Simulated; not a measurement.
# Magnetic state of 1 ML Mn on Ru(0001), fcc site, 2 substrate layers from several starts

Does 1 ML Mn on Ru(0001), fcc site, 2 substrate layers prefer parallel or opposed moments?

Calculated with an electronic-structure code; PBE; plane-wave spin-polarised DFT, collinear, PAW, relaxation of atoms; PAW set soft_1.

This is a report of a sequence of runs, with most program output left out.

## Step 1: Starting point

The cell holds 3 atoms: 2 Ru and 1 Mn. Cell: a = 2.706 Å, b = 2.706 Å, c = 18.248 Å, α = 90.0°, β = 90.0°, γ = 120.0°. pseudomorphic film on the measured substrate lattice, hard-sphere layer spacings, unrelaxed, 14 A of vacuum. Vacuum lies along c.

## Step 2: A first, coarse relaxation

The free atoms are relaxed at fixed cell.

Contents of input.yaml:

```yaml
crystal:
  lattice:
    - [2.7058, 0.0, 0.0]
    - [-1.3529, 2.343292, 0.0]
    - [0.0, 0.0, 18.24788]
  atoms:
    - { symbol: Ru, position: [0.0, 0.0, 0.383606] }
    - { symbol: Ru, position: [0.666667, 0.333333, 0.500932] }
    - { symbol: Mn, position: [0.333333, 0.666667, 0.616394], spin: 3.5 }
magnetization:
  spin_polarized: true
kpoints:
  mp_grid: { grid: [10, 10, 1] }
hamiltonian:
  xc: pbe
  pseudopotentials: { kind: paw, paw: { folder: soft_1 } }
scf:
  occupations: { method: fermi_dirac, width: 0.1 }
  lower_state_search: "off"
relax:
  adjacent_minimum: "off"
  f_tol: 0.05
  max_steps: 40
```

Run with:

```
$ dft run input.yaml --threads 4 --pin off --max-ram 8192MiB --backend cpu --events-out ev --progress --plain --runs-dir out
```

Run time: 12 s. Hardware: 4 threads of Arm Neoverse V2, shared host; peak memory 0.4 GiB.

The steps of the relaxation:

```tsv
step	energy less that of the first step (eV)	largest force component (eV/Å)
1	0.0000	0.8779
2	-0.0368	0.3092
3	-0.0124	0.4740
4	-0.0470	0.0529
5	-0.0472	0.0023
```

Relaxation step 3 was tried and not accepted.

The run keeps the 6 symmetry operations that it works with, so distortions that break them were not tested.

The atoms that moved most (Å):

```tsv
atom	dx	dy	dz	length
Ru2	0.000	0.000	-0.069	0.069
Mn3	0.000	0.000	0.050	0.050
Ru1	0.000	0.000	0.019	0.019
```

Final coordinates:

```
Ru Mn
1.0
     2.70580    0.00000    0.00000
    -1.35290    2.34329    0.00000
     0.00000    0.00000   18.24788
Ru Mn
2 1
Direct
  0.00000 0.00000 0.38466
  0.66667 0.33333 0.49713
  0.33333 0.66667 0.61915
```

The relaxation ends 16 meV an atom lower, with a largest force component of 0.0023 eV/Å.

## Step 3: Relaxing the structure

The relaxation goes on from the geometry reached so far.

input.yaml, the sections that differ from step 2:

```yaml
crystal:
  lattice:
    - [2.70580027, 0.0, 0.0]
    - [-1.35290013, 2.34329177, 0.0]
    - [0.0, 0.0, 18.24788]
  atoms:
    - { symbol: Ru, position: [0.0, 0.0, 0.38465612] }
    - { symbol: Ru, position: [0.66666667, 0.33333333, 0.49712537] }
    - { symbol: Mn, position: [0.33333333, 0.66666667, 0.61915051], spin: 3.5 }
kpoints:
  mp_grid: { grid: [14, 14, 1] }
relax:
  adjacent_minimum: "off"
  f_tol: 0.01
  max_steps: 60
# magnetization, hamiltonian, scf: as in step 2
```

Wall time 20 s (4 threads); peak memory 0.43 GiB.

Relaxation path:

```tsv
step	energy less that of the first step (eV)	largest force component (eV/Å)
1	0.0000	0.1054
2	-0.0004	0.0247
3	-0.0004	0.0251
4	-0.0004	0.0247
5	-0.0004	0.0255
6	-0.0005	0.0100
7	-0.0005	0.0001
```

Relaxation steps 3, 5 were tried and not accepted.

Forces are held to the 6 operations that the run works with; a distortion that breaks them can't arise in this run.

The relaxed structure:

```xyz
3
Lattice="2.7058 0.0000 0.0000 -1.3529 2.3433 0.0000 0.0000 0.0000 18.2479" Properties=species:S:1:pos:R:3
Ru    0.0000    0.0000    7.0153
Ru    1.3529    0.7811    9.0771
Mn    0.0000    1.5622   11.2964
```

## Step 4: Order 1, typed as ferro +

A self-consistent run from these starting moments shows which magnetic state they lead to.

All moments start parallel, the simplest order.

input.yaml, the sections that differ from step 3:

```yaml
crystal:
  lattice:
    - [2.70580027, 0.0, 0.0]
    - [-1.35290013, 2.34329177, 0.0]
    - [0.0, 0.0, 18.24788]
  atoms:
    - { symbol: Ru, position: [0.0, 0.0, 0.38444352] }
    - { symbol: Ru, position: [0.66666667, 0.33333333, 0.49743379] }
    - { symbol: Mn, position: [0.33333333, 0.66666667, 0.61905469], spin: 3.5 }
scf:
  occupations: { method: fermi_dirac, width: 0.1 }
checkpoint:
  write: ground.run
  compress: false
  write_wavefunctions: false
  write_every: 100000
# magnetization, kpoints, hamiltonian: as in step 3
# relax: removed
```

Elapsed: 5.4 s, on 4 threads; peak memory 0.43 GiB.

Site moment by atom:

```tsv
atom	site moment (μB)
Ru1	-0.16
Ru2	-0.16
Mn3	3.43
```

The run ends ferromagnetic, with moments up to 3.43 μB.

## Step 5: Start 2: antiferro q=(0,1/2,0) +−

Wavevectors q are in fractions of the reciprocal vectors of the first cell as typed.

Opposed moments come next; the k mesh has the same density, so that energies compare.

The cell is doubled to 6 atoms to hold this order.

input.yaml, the sections that differ from step 4:

```yaml
crystal:
  lattice:
    - [2.70580027, 0.0, 0.0]
    - [-2.70580026, 4.68658354, 0.0]
    - [0.0, 0.0, 18.24788]
  atoms:
    - { symbol: Ru, position: [0.0, 0.0, 0.38444352] }
    - { symbol: Ru, position: [0.0, 0.5, 0.38444352] }
    - { symbol: Ru, position: [0.66666667, 0.166666665, 0.49743379] }
    - { symbol: Ru, position: [0.66666667, 0.666666665, 0.49743379] }
    - { symbol: Mn, position: [0.33333333, 0.333333335, 0.61905469], spin: 3.5 }
    - { symbol: Mn, position: [0.33333333, 0.833333335, 0.61905469], spin: -3.5 }
kpoints:
  mp_grid: { grid: [14, 7, 1] }
# magnetization, hamiltonian, scf, checkpoint: as in step 4
```

The job ended after 17 s (4 threads; peak memory 0.9 GiB).

Site moment by atom:

```tsv
atom	site moment (μB)
Ru1	0.06
Ru2	-0.06
Ru3	0.00
Ru4	0.00
Mn5	3.46
Mn6	-3.46
```

The run ends antiferromagnetic, with moments up to 3.46 μB, 102 meV an atom below the first run in free energy.

## Step 6: Energies of the orders

Lowest of the starts tried; no proof of the ground state. Ranking, by row:

```tsv
typed order	final state	order kept	energy over the lowest (meV an atom)	energy (meV a magnetic atom)	largest moment (μB)	net moment (μB a cell)	atoms
antiferro q=(0,1/2,0) +-	antiferromagnetic	yes	0	0	3.462	0	6
ferro +	ferromagnetic	yes	101.6	304.8	3.426	3.303	3
```

## Step 7: Results

- lowest state found: antiferromagnetic (typed antiferro q=(0,1/2,0) +−)
- largest site moment in that state: 3.46 μB
- net moment a cell in that state: 0 μB
- next state: ferromagnetic, 305 meV a magnetic atom higher

In words: Of the runs that finished, the antiferromagnetic state from the start «antiferro q=(0,1/2,0) +−» lies lowest, with moments up to 3.46 μB, 305 meV a magnetic atom below the next, a ferromagnetic state. The moments on Mn change by no more than 2 % between the orders, so they keep their size. A coupling run on the lowest state with moments reads a negative rotation (-154 meV a cell at q = (-0.50, 0.00, 0.00) of its cell, a point of a coarse mesh), so another order, collinear or not, may lie lower; for orders in the ranking the self-consistent energies outweigh this reading.

What this leaves open: Only free energies at a smearing of 0.1 eV are compared; with states at the Fermi level the differences shift at zero width. Only 2 distinct end states were reached, which is no proof of the ground state: further patterns and wavevectors are not in the ranking.

[Logs and program files are shortened in this print: banners, set-up blocks, solver, clock and traceback lines can be left out without a mark of their own.]

[Logs are printed without paths, hosts, clocks, repeated set-up lines and the standing remarks that a program may print on its own settings, such as how far it seeks lower states.]

[Hosts, paths, dates, database ids (printed as entryN), source tags and the programs' standing remarks are cut or masked in the printed files.]

[Where a cell is said to come from a database of computed structures, the database is the Materials Project.]
